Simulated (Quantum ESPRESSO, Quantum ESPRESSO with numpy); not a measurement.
# NaMgI3 (invented, perovskite type): band edges, effective masses and transport, part 5 of 5

Wanted: the gap, valleys, effective masses and constant-relaxation-time transport of NaMgI3 (invented, perovskite type).

Quantum ESPRESSO 7.5; DFT PBE, scalar-relativistic, plane waves, GBRV ultrasoft pseudopotentials.

So far, gap on the ground-state mesh (eV): step 2 (a first look on a coarse mesh) 1.16; step 3 (relaxing cell and atoms, occupations fixed, SCF threshold …) 1.18. The relaxed cell has a = 5.815 Å (conventional setting).

## (7) Curvature at the band edges

Central differences along 13 directions give the curvature at each extremum. Two step lengths are used, which the caption names.

bands.in reads:

```
&control
  verbosity = 'high'
   calculation = 'bands'
   prefix = 'x'
   outdir = './tmp'
   pseudo_dir = './pseudo'
/
&system
  nbnd = 31
   ibrav = 0
   nat = 5
   ntyp = 3
   ecutwfc = 45.0
   ecutrho = 270.0
   occupations = 'fixed'
/
&electrons
  diago_full_acc = .true.
  diago_thr_init = 1.0d-9
   conv_thr = 1.0d-12
   mixing_beta = 0.7
   electron_maxstep = 100
/
ATOMIC_SPECIES
 Na     22.9898  Na.upf
 Mg     24.3050  Mg.upf
 I     126.9045  I.upf
CELL_PARAMETERS angstrom
     5.815176115    0.000000000    0.000000000
     0.000000000    5.815176115    0.000000000
     0.000000000    0.000000000    5.815176115
ATOMIC_POSITIONS crystal
 Na     0.000000000   0.000000000   0.000000000
 Mg     0.500000000   0.500000000   0.500000000
 I      0.500000000   0.500000000   0.000000000
 I      0.500000000   0.000000000   0.500000000
 I      0.000000000   0.500000000   0.500000000
K_POINTS crystal
 159
   0.000000000  0.000000000  0.000000000 1
   0.007404112  0.000000000  0.000000000 1
   0.000000000  0.007404112  0.000000000 1
   0.000000000  0.000000000  0.007404112 1
   0.005235498  0.005235498  0.000000000 1
   0.005235498 -0.005235498  0.000000000 1
   0.005235498  0.000000000  0.005235498 1
   0.005235498  0.000000000 -0.005235498 1
      [... 151 more points cut here ...]
```

Started as:

```bash
$ OMP_NUM_THREADS=1 mpirun -n 4 pw.x -nk 4 -in bands.in > bands.out
```

The log of the run:

```text
[banner, memory and clock lines left out]
Program PWSCF v.7.5

     Atomic positions and unit cell read from directory:
     ./tmp/x.save/

     Message from routine setup:
     using ibrav=0 with symmetry is DISCOURAGED, use correct ibrav instead

     G-vector sticks info

     bravais-lattice index     =            0
     lattice parameter (alat)  =      10.9891  a.u.
     unit-cell volume          =    1327.0437 (a.u.)^3
     number of atoms/cell      =            5
     number of atomic types    =            3
     number of electrons       =        40.00
     number of Kohn-Sham states=           31
     kinetic-energy cutoff     =      45.0000  Ry
     charge density cutoff     =     270.0000  Ry
     Exchange-correlation= SLA  PW   PBE  PBE
                           (   1   4   3   4   0   0   0)

     celldm(1)=  10.989090  celldm(2)=   0.000000  celldm(3)=   0.000000
     celldm(4)=   0.000000  celldm(5)=   0.000000  celldm(6)=   0.000000

     crystal axes: (cart. coord. in units of alat)
               a(1) = (   1.000000   0.000000   0.000000 )
               a(2) = (   0.000000   1.000000   0.000000 )
               a(3) = (   0.000000   0.000000   1.000000 )

     reciprocal axes: (cart. coord. in units 2 pi/alat)
               b(1) = (  1.000000  0.000000  0.000000 )
               b(2) = (  0.000000  1.000000  0.000000 )
               b(3) = (  0.000000  0.000000  1.000000 )

     PseudoPot. # 1 for Na read from file:
     ./pseudo/Na.upf
     Pseudo is Ultrasoft, Zval =  9.0
     Using radial grid of  819 points,  5 beta functions with:
                l(1) =   0
                l(2) =   0
                l(3) =   1
                l(4) =   1
                l(5) =   2
     Q(r) pseudized with  8 coefficients,  rinner =    1.250   1.250   1.250
                                                       1.250   1.250

     PseudoPot. # 2 for Mg read from file:
     ./pseudo/Mg.upf
     Pseudo is Ultrasoft, Zval = 10.0
     Using radial grid of  821 points,  7 beta functions with:
                l(1) =   0
                l(2) =   0
                l(3) =   0
                l(4) =   1
                l(5) =   1
                l(6) =   2
                l(7) =   2
     Q(r) pseudized with  8 coefficients,  rinner =    1.200   1.200   1.200
                                                       1.200   1.200

     PseudoPot. # 3 for I  read from file:
     ./pseudo/I.upf
     Pseudo is Ultrasoft + core correction, Zval =  7.0
     Using radial grid of  893 points,  6 beta functions with:
                l(1) =   0
                l(2) =   0
                l(3) =   1
                l(4) =   1
                l(5) =   2
                l(6) =   2
     Q(r) pseudized with  8 coefficients,  rinner =    1.500   1.500   1.500
                                                       1.500   1.500

     atomic species   valence    mass     pseudopotential
     Na                9.00    22.98980     Na( 1.00)
     Mg               10.00    24.30500     Mg( 1.00)
     I                 7.00   126.90450     I ( 1.00)

     48 Sym. Ops., with inversion, found

   Cartesian axes

     site n.     atom                  positions (alat units)
         1        Na     tau(   1) = (   0.0000000   0.0000000   0.0000000  )
         2        Mg     tau(   2) = (   0.5000000   0.5000000   0.5000000  )
         3        I      tau(   3) = (   0.5000000   0.5000000   0.0000000  )
         4        I      tau(   4) = (   0.5000000   0.0000000   0.5000000  )
         5        I      tau(   5) = (   0.0000000   0.5000000   0.5000000  )

   Crystallographic axes

     site n.     atom                  positions (cryst. coord.)
         1        Na     tau(   1) = (  0.0000000  0.0000000  0.0000000  )
         2        Mg     tau(   2) = (  0.5000000  0.5000000  0.5000000  )
         3        I      tau(   3) = (  0.5000000  0.5000000  0.0000000  )
         4        I      tau(   4) = (  0.5000000  0.0000000  0.5000000  )
         5        I      tau(   5) = (  0.0000000  0.5000000  0.5000000  )

     number of k points=   159
                       cart. coord. in units 2pi/alat
        k(    1) = (   0.0000000   0.0000000   0.0000000), wk =   0.0125786
        k(    2) = (   0.0074041   0.0000000   0.0000000), wk =   0.0125786
        k(    3) = (   0.0000000   0.0074041   0.0000000), wk =   0.0125786
        k(    4) = (   0.0000000   0.0000000   0.0074041), wk =   0.0125786
        k(    5) = (   0.0052355   0.0052355   0.0000000), wk =   0.0125786
        k(    6) = (   0.0052355  -0.0052355   0.0000000), wk =   0.0125786
        [...]

                       cryst. coord.
        k(    1) = (   0.0000000   0.0000000   0.0000000), wk =   0.0125786
        k(    2) = (   0.0074041   0.0000000   0.0000000), wk =   0.0125786
        k(    3) = (   0.0000000   0.0074041   0.0000000), wk =   0.0125786
        k(    4) = (   0.0000000   0.0000000   0.0074041), wk =   0.0125786
        k(    5) = (   0.0052355   0.0052355   0.0000000), wk =   0.0125786
        k(    6) = (   0.0052355  -0.0052355   0.0000000), wk =   0.0125786
        [...]

     Dense  grid:    99561 G-vectors     FFT dimensions: (  60,  60,  60)

     Smooth grid:    54339 G-vectors     FFT dimensions: (  48,  48,  48)

     Dynamical RAM for                 wfc:       3.20 MB

     Dynamical RAM for     wfc (w. buffer):       3.20 MB

     Dynamical RAM for           str. fact:       4.56 MB

     Dynamical RAM for           local pot:       0.00 MB

     Dynamical RAM for          nlocal pot:       8.88 MB

     Dynamical RAM for                qrad:       5.28 MB

     Dynamical RAM for          rho,v,vnew:       9.50 MB

     Dynamical RAM for           G-vectors:       6.11 MB

     Dynamical RAM for          h,s,v(r/c):       0.18 MB

     Dynamical RAM for          <psi|beta>:       0.04 MB

     Dynamical RAM for                 psi:       6.40 MB

     Dynamical RAM for                hpsi:       6.40 MB

     Dynamical RAM for                spsi:       6.40 MB

     Dynamical RAM for      wfcinit/wfcrot:       6.42 MB

     Dynamical RAM for           addusdens:      80.14 MB

     Check: negative core charge=   -0.000002

     The potential is recalculated from file :
     ./tmp/x.save/charge-density

     Starting wfcs are   22 randomized atomic wfcs +    9 random wfcs

     Band Structure Calculation
     Davidson diagonalization with overlap

     Computing kpt #:     1  of    40 on this pool

     Computing kpt #:     2  of    40 on this pool

     Computing kpt #:     3  of    40 on this pool

     Computing kpt #:     4  of    40 on this pool

     Computing kpt #:     5  of    40 on this pool

     Computing kpt #:     6  of    40 on this pool

     Computing kpt #:     7  of    40 on this pool

     Computing kpt #:     8  of    40 on this pool

     Computing kpt #:     9  of    40 on this pool

     Computing kpt #:    10  of    40 on this pool
     c_bands:  1 eigenvalues not converged

     Computing kpt #:    11  of    40 on this pool

     Computing kpt #:    12  of    40 on this pool

     Computing kpt #:    13  of    40 on this pool

     Computing kpt #:    14  of    40 on this pool

     Computing kpt #:    15  of    40 on this pool

     Computing kpt #:    16  of    40 on this pool

[...]
Computing kpt #:    33  of    40 on this pool

     Computing kpt #:    34  of    40 on this pool

     Computing kpt #:    35  of    40 on this pool

     Computing kpt #:    36  of    40 on this pool

     Computing kpt #:    37  of    40 on this pool

     Computing kpt #:    38  of    40 on this pool

     Computing kpt #:    39  of    40 on this pool

     Computing kpt #:    40  of    40 on this pool

     ethr =  1.00E-09,  avg # of iterations = 74.5

     End of band structure calculation

          k = 0.0000 0.0000 0.0000 (  6763 PWs)   bands (ev):

   -73.7862 -50.4372 -40.5476 -40.5476 -40.5476 -22.3356 -22.3356 -22.3356
    -9.7858  -8.9661  -8.9661  -0.9235  -0.9235  -0.9235   1.3506   1.3506
     1.3506   1.6530   1.6530   1.6530   3.3684   4.6017   7.5815   7.5815
     7.5815   7.8171   7.8171   9.8875   9.8875   9.8875  11.5245

          k = 0.0074 0.0000 0.0000 (  6763 PWs)   bands (ev):

   -73.7862 -50.4372 -40.5476 -40.5476 -40.5476 -22.3356 -22.3356 -22.3356
    -9.7858  -8.9662  -8.9661  -0.9234  -0.9234  -0.9234   1.3504   1.3504
     1.3504   1.6520   1.6528   1.6528   3.3695   4.6025   7.5817   7.5821
     7.5821   7.8170   7.8177   9.8867   9.8868   9.8868  11.5228

          k = 0.0000 0.0074 0.0000 (  6763 PWs)   bands (ev):

   -73.7862 -50.4372 -40.5476 -40.5476 -40.5476 -22.3356 -22.3356 -22.3356
    -9.7858  -8.9662  -8.9661  -0.9234  -0.9234  -0.9234   1.3504   1.3504
     1.3504   1.6520   1.6528   1.6528   3.3695   4.6025   7.5817   7.5821
     7.5821   7.8170   7.8177   9.8867   9.8868   9.8868  11.5228

          k = 0.0000 0.0000 0.0074 (  6763 PWs)   bands (ev):

   -73.7862 -50.4372 -40.5476 -40.5476 -40.5476 -22.3356 -22.3356 -22.3356
    -9.7858  -8.9662  -8.9661  -0.9234  -0.9234  -0.9234   1.3504   1.3504
     1.3504   1.6520   1.6528   1.6528   3.3695   4.6025   7.5817   7.5821
     7.5821   7.8170   7.8177   9.8867   9.8868   9.8868  11.5228

     [... levels at further points cut ...]
          k = 0.0160-0.0160-0.0160 (  6781 PWs)   bands (ev):

   -73.7862 -50.4372 -40.5476 -40.5476 -40.5476 -22.3356 -22.3356 -22.3356
    -9.7846  -8.9668  -8.9668  -0.9274  -0.9193  -0.9193   1.3468   1.3468
     1.3524   1.6366   1.6519   1.6519   3.3830   4.6125   7.5855   7.5891
     7.5891   7.8215   7.8215   9.8589   9.8876   9.8876  11.5172

     XML data file, pseudopotentials, collected wavefunctions
```

Wall time 2 min (4 MPI ranks of Intel Xeon Platinum 8488C (Sapphire Rapids), shared host); peak memory 0.15 GiB.

Numbers from this step:

| Item | Value |
| --- | --- |
| gap | 1.179 eV |
| least direct gap at the extrema | 1.716 eV |

Principal masses from central differences at 0.008 and 0.03 1/Å; none where several bands meet, where no mass tensor could be fitted or where the gap at the point is too small for a parabola; 0.04 and 0.08 1/Å away from Γ, extrapolated to zero step, since the plane-wave count jumps with k. Band extrema:

```tsv
band	point	k1	k2	k3	valleys in the zone	degeneracy	E - E_VBM (eV)	direct gap there (eV)	m1 (m_e)	m2 (m_e)	m3 (m_e)	DOS mass of one valley (m_e)	conductivity mass (m_e)	non-parabolicity (1/eV)
conduction	Γ	0	0	0	1	1	1.179	1.716	0.234	0.234	0.234	0.234	0.234	-
valence	R	0.5	0.5	0.5	1	3	0	2.616	-	-	-	-	-	-
valence	Γ	0	0	0	1	3	-0.5365	1.716	-	-	-	-	-	-
```

Cartesian directions of the cell. Directional masses, by row:

```tsv
band	point	branch from the edge	offset from the edge (eV)	m along 100 (m_e)	m along 010 (m_e)	m along 001 (m_e)	m along 110 (m_e)	m along 101 (m_e)	m along 011 (m_e)	m along 111 (m_e)
conduction	Γ	1	0	0.234	0.234	0.234	0.234	0.234	0.234	0.234
valence	R	1	0	32.1	32.1	32.1	1.74	1.74	1.74	1.32
valence	R	2	0	0.553	0.553	0.553	0.791	0.791	0.791	0.692
valence	R	3	0	0.553	0.553	0.553	0.554	0.554	0.554	0.692
valence	Γ	1	0	1.44	1.44	1.44	7.97	7.97	7.97	3.23
valence	Γ	2	0	1.44	1.44	1.44	1.43	1.43	1.43	3.23
valence	Γ	3	0	0.246	0.246	0.246	0.216	0.216	0.216	0.207
```

Band alignment, in eV, zero at the valence-band maximum:

```tsv
	energy (eV)
conduction Γ	1.18
valence R	0.00
valence R	0.00
valence R	0.00
valence Γ	-0.54
valence Γ	-0.54
valence Γ	-0.54
```

The refined gap is 1.179 eV, within a few meV of the value on the ground-state mesh. The valence top is threefold here, which spin–orbit coupling would split.

## (8) Boltzmann transport at constant relaxation time

Boltzmann transport with one relaxation time: doping only moves the chemical potential, and τ drops out of the Seebeck and Hall coefficients.

This step: DFT PBE, scalar-relativistic, plane waves, GBRV ultrasoft pseudopotentials (Quantum ESPRESSO with numpy post-processing).

This step gave:

```
hole density-of-states mass at 300 K     : 4.98 m_e, all valleys
electron density-of-states mass at 300 K : 0.234 m_e, all valleys; rough where light
gap used                                 : 1.179 eV
```

Rigid bands, constant relaxation time; rows that the mesh does not resolve are left out; x, y and z agree. Transport, by row, the first 40 of 47 rows:

```tsv
T (K)	doping (cm^-3, + holes)	mu - E_VBM (eV)	S x (uV/K)	sigma/tau x (1/(Ω m s))	kappa_e/tau x (W/(m K s))	S² sigma/tau x (W/(m K² s))	R_H, B along z (cm³/C)	Lorenz number (1e-8 V²/K²)	conductivity mass (m_e)	minority/majority carriers	mean S with tau ~ 1/DOS (uV/K)
300	-1.00e21	2.187	-10.5	6.11e19	4.46e14	6.68e9	-0.0062	2.43	0.461	5.00e-38	-2.4
300	-3.00e20	1.705	-21.5	2.27e19	1.64e14	1.05e10	-0.0207	2.41	0.373	2.10e-29	-8.5
300	-1.00e20	1.461	-38.8	8.74e18	6.24e13	1.32e10	-0.0624	2.38	0.322	8.10e-25	-16.1
300	-3.00e19	1.314	-75.7	2.99e18	2.01e13	1.71e10	-0.209	2.24	0.283	7.90e-22	-39.9
300	-1.00e19	1.24	-133.2	1.07e18	6.65e12	1.90e10	-0.627	2.07	0.263	4.20e-20	-93.8
300	-3.00e18	1.189	-218.7	3.34e17	1.94e12	1.60e10	-2.09	1.93	0.253	9.70e-19	-174.2
300	-1.00e18	1.155	-307.2	1.13e17	6.37e11	1.06e10	-6.29	1.88	0.25	1.10e-17	-260.1
300	-1.00e17	1.093	-502.7	1.13e16	6.33e10	2.87e9	-62.9	1.86	0.249	1.20e-15	-454.2
300	1.00e17	0.2051	871.4	2.49e15	1.10e10	1.89e9	51	1.48	1.13	1.20e-15	854.6
300	1.00e18	0.1455	673	2.49e16	1.10e11	1.13e10	5.1	1.48	1.13	1.20e-17	656.2
300	3.00e18	0.1171	578.3	7.47e16	3.31e11	2.50e10	1.7	1.48	1.13	1.40e-18	561.6
300	1.00e19	0.0857	474.6	2.49e17	1.11e12	5.61e10	0.51	1.48	1.13	1.20e-19	458
300	3.00e19	0.0565	380.1	7.46e17	3.34e12	1.08e11	0.17	1.49	1.13	1.30e-20	363.9
300	1.00e20	0.0228	276.9	2.47e18	1.13e13	1.90e11	0.0509	1.53	1.14	1.10e-21	261.9
300	3.00e20	-0.0134	184.4	7.29e18	3.56e13	2.48e11	0.017	1.63	1.16	8.80e-23	171.8
300	1.00e21	-0.074	92.5	2.28e19	1.32e14	1.95e11	0.00506	1.94	1.24	2.50e-24	84.3
600	-1.00e21	2.184	-21.6	6.08e19	8.83e14	2.84e10	-0.00621	2.42	0.463	3.00e-19	-4.5
600	-3.00e20	1.7	-42.7	2.25e19	3.20e14	4.10e10	-0.0207	2.37	0.376	1.20e-14	-18.4
600	-1.00e20	1.451	-76.2	8.60e18	1.16e14	4.99e10	-0.0626	2.26	0.327	4.30e-12	-37.3
600	-3.00e19	1.295	-137.6	2.87e18	3.57e13	5.44e10	-0.209	2.07	0.294	2.90e-10	-86.2
600	-1.00e19	1.205	-214.1	1.01e18	1.18e13	4.61e10	-0.63	1.95	0.28	5.00e-9	-160
600	-3.00e18	1.13	-310.3	3.08e17	3.50e12	2.97e10	-2.1	1.89	0.274	7.20e-8	-254.8
600	-1.00e18	1.069	-402.7	1.03e17	1.16e12	1.68e10	-6.31	1.88	0.272	6.90e-7	-346.6
600	-1.00e17	0.9482	-600	1.04e16	1.17e11	3.74e9	-63.1	1.88	0.272	7.20e-5	-543.7
600	1.00e17	0.4548	936	2.29e15	2.25e10	2.01e9	49.7	1.64	1.23	7.20e-5	876
600	1.00e18	0.3357	738.4	2.29e16	2.00e11	1.25e10	4.99	1.46	1.23	7.20e-7	723.1
600	3.00e18	0.2788	643.7	6.86e16	6.00e11	2.84e10	1.66	1.46	1.23	8.00e-8	628.8
600	1.00e19	0.2164	540	2.29e17	2.00e12	6.67e10	0.499	1.46	1.23	7.20e-9	525.2
600	3.00e19	0.1589	445.4	6.86e17	6.01e12	1.36e11	0.166	1.46	1.23	7.80e-10	430.7
600	1.00e20	0.0943	342	2.28e18	2.02e13	2.66e11	0.0498	1.48	1.24	6.80e-11	327.4
600	3.00e20	0.0307	248.3	6.75e18	6.20e13	4.16e11	0.0165	1.53	1.25	6.60e-12	234
600	1.00e21	-0.0565	149	2.16e19	2.20e14	4.81e11	0.00483	1.69	1.3	3.70e-13	134.8
900	-3.00e20	1.69	-63.2	2.23e19	4.60e14	8.91e10	-0.0208	2.3	0.38	1.20e-9	-29.1
900	-1.00e20	1.434	-109.8	8.42e18	1.63e14	1.02e11	-0.0628	2.15	0.335	1.00e-7	-60.5
900	-3.00e19	1.262	-184.8	2.75e18	4.94e13	9.38e10	-0.21	2	0.308	3.10e-6	-125.8
900	-1.00e19	1.151	-268.5	9.48e17	1.64e13	6.84e10	-0.632	1.93	0.297	3.90e-5	-207.2
900	-3.00e18	1.048	-367.8	2.89e17	5.00e12	3.90e10	-2.11	1.93	0.293	4.90e-4	-305.8
900	-1.00e18	0.9603	-459.3	9.71e16	1.90e12	2.05e10	-6.29	2.17	0.291	0.0045	-398.6
900	-1.00e17	0.8031	-542.5	1.38e16	2.05e12	4.05e9	-41.7	16.5	-	0.26	-569.5
900	1.00e17	0.6976	35.3	6.22e15	4.12e12	7740000	-45.4	73.6	-	0.26	-661.6
```

Mean of the diagonal. The Seebeck coefficient by p-type doping:

```tsv
p-type doping (cm^-3)	300 K (μV/K)	600 K (μV/K)	900 K (μV/K)
1.0e17	871	936	35.3
1.0e18	673	738	742
3.0e18	578	644	679
1.0e19	475	540	579
3.0e19	380	445	484
1.0e20	277	342	381
3.0e20	184	248	287
1.0e21	92.5	149	186
```

The density of states has structure finer than the step of the table below, so its rows give means over 0.1 eV, whole bins alone (the curve runs from -1.5 to 2.66 eV). Peaks (eV: height): -1.24: 10.1, -0.74: 9.49, -0.56: 11.3.

Density of states against energy, zero at the valence-band maximum; means over each step:

```tsv
energy (eV)	density of states (states/eV/cell)
-1.4	4.69
-1.3	6.74
-1.2	8.48
-1.1	6.38
-1.0	5.32
-0.9	5.81
-0.8	8.28
-0.7	8.36
-0.6	9.99
-0.5	8.52
-0.4	5.14
-0.3	4.08
-0.2	3.47
-0.1	3.12
0.0	1.15
0.1	0
0.2	0
0.3	0
0.4	0
0.5	0
0.6	0
0.7	0
0.8	0
0.9	0
1.0	0
1.1	0
1.2	0.0197
1.3	0.0621
1.4	0.0981
1.5	0.134
1.6	0.166
1.7	0.198
1.8	0.236
1.9	0.267
2.0	0.302
2.1	0.341
2.2	0.379
2.3	0.428
2.4	0.475
2.5	0.588
2.6	0.709
```

The hot, lightly doped rows show conduction by both carriers. Its onset is set by the gap, which a semilocal level does not get right.

Settings: bands on 10×10×10 points, 416 star functions (5 a point), sums on 70×70×70; no shift of the gap.

The thermal density-of-states mass of electrons, 0.23 mₑ, agrees with 0.23 mₑ from the curvature and the valley count.

## (9) Outcome

```yaml
gap: 1.179 eV, indirect
valence_band_maximum: R
conduction_band_minimum: Γ
electron_masses_m: 0.234, 0.234, 0.234
hole_masses_along_100_from_the_top_branch_down_m: 32.1, 0.553, 0.553
hole_masses_along_111_from_the_top_branch_down_m: 1.32, 0.692, 0.692
seebeck_coefficient_at_300_k_n_type_1e19_cm_minus3_x_y_z: -133, -133, -133 µV/K
seebeck_coefficient_at_300_k_p_type_1e19_cm_minus3_x_y_z: 475, 475, 475 µV/K
```

In words: NaMgI3 (invented, perovskite type) has an indirect gap of 1.18 eV at this level, from R to Γ, with conductivity masses of 0.23 mₑ (from the curvature) for electrons and 1.1 mₑ (thermal average) for holes. The conduction valley is nearly isotropic. The valence top is 3-fold degenerate, so holes have several branches whose masses depend on direction. Spin–orbit coupling, left out here, would split a branch off, which lowers the hole density of states and the p-type Seebeck coefficient. At 1e20 cm⁻³ and 300 K the power factor over τ is larger for holes, by a factor of 14; equal relaxation times are assumed, which favours heavy bands. At low doping and high temperature, carriers excited across this gap cut the Seebeck coefficient and raise the Lorenz number. Between 1e17 and 1e18 cm⁻³ the Seebeck coefficient of holes falls by 198 µV/K, the (k/e) ln 10 = 198 µV/K a decade of a non-degenerate gas. At 300 K and 1e18 cm⁻³ the holes give a Lorenz number of 1.48e-8 V²/K², against 1.86e-8 for one parabolic band: bands that are flat along one direction or narrow against kT pull it down (1.49e-8 in two dimensions). Semilocal functionals usually give gaps that are too small, and light masses that are too light along with them. Spin–orbit coupling is left out, which can shift and split bands of the heavier elements. The structure was built on a prototype and is not known to exist; its stability against other structures was not tested. A zone-centre mode is imaginary: this structure is unstable and would distort.

[Launcher and loader lines and one remark on files are left out of these logs.]

[Logs are printed without paths, hosts, clocks, repeated set-up lines and the standing remarks that a program may print on its own settings, such as how far it seeks lower states.]

[Hosts, paths, dates, database ids (printed as entryN), source tags and the programs' standing remarks are cut or masked in the printed files.]
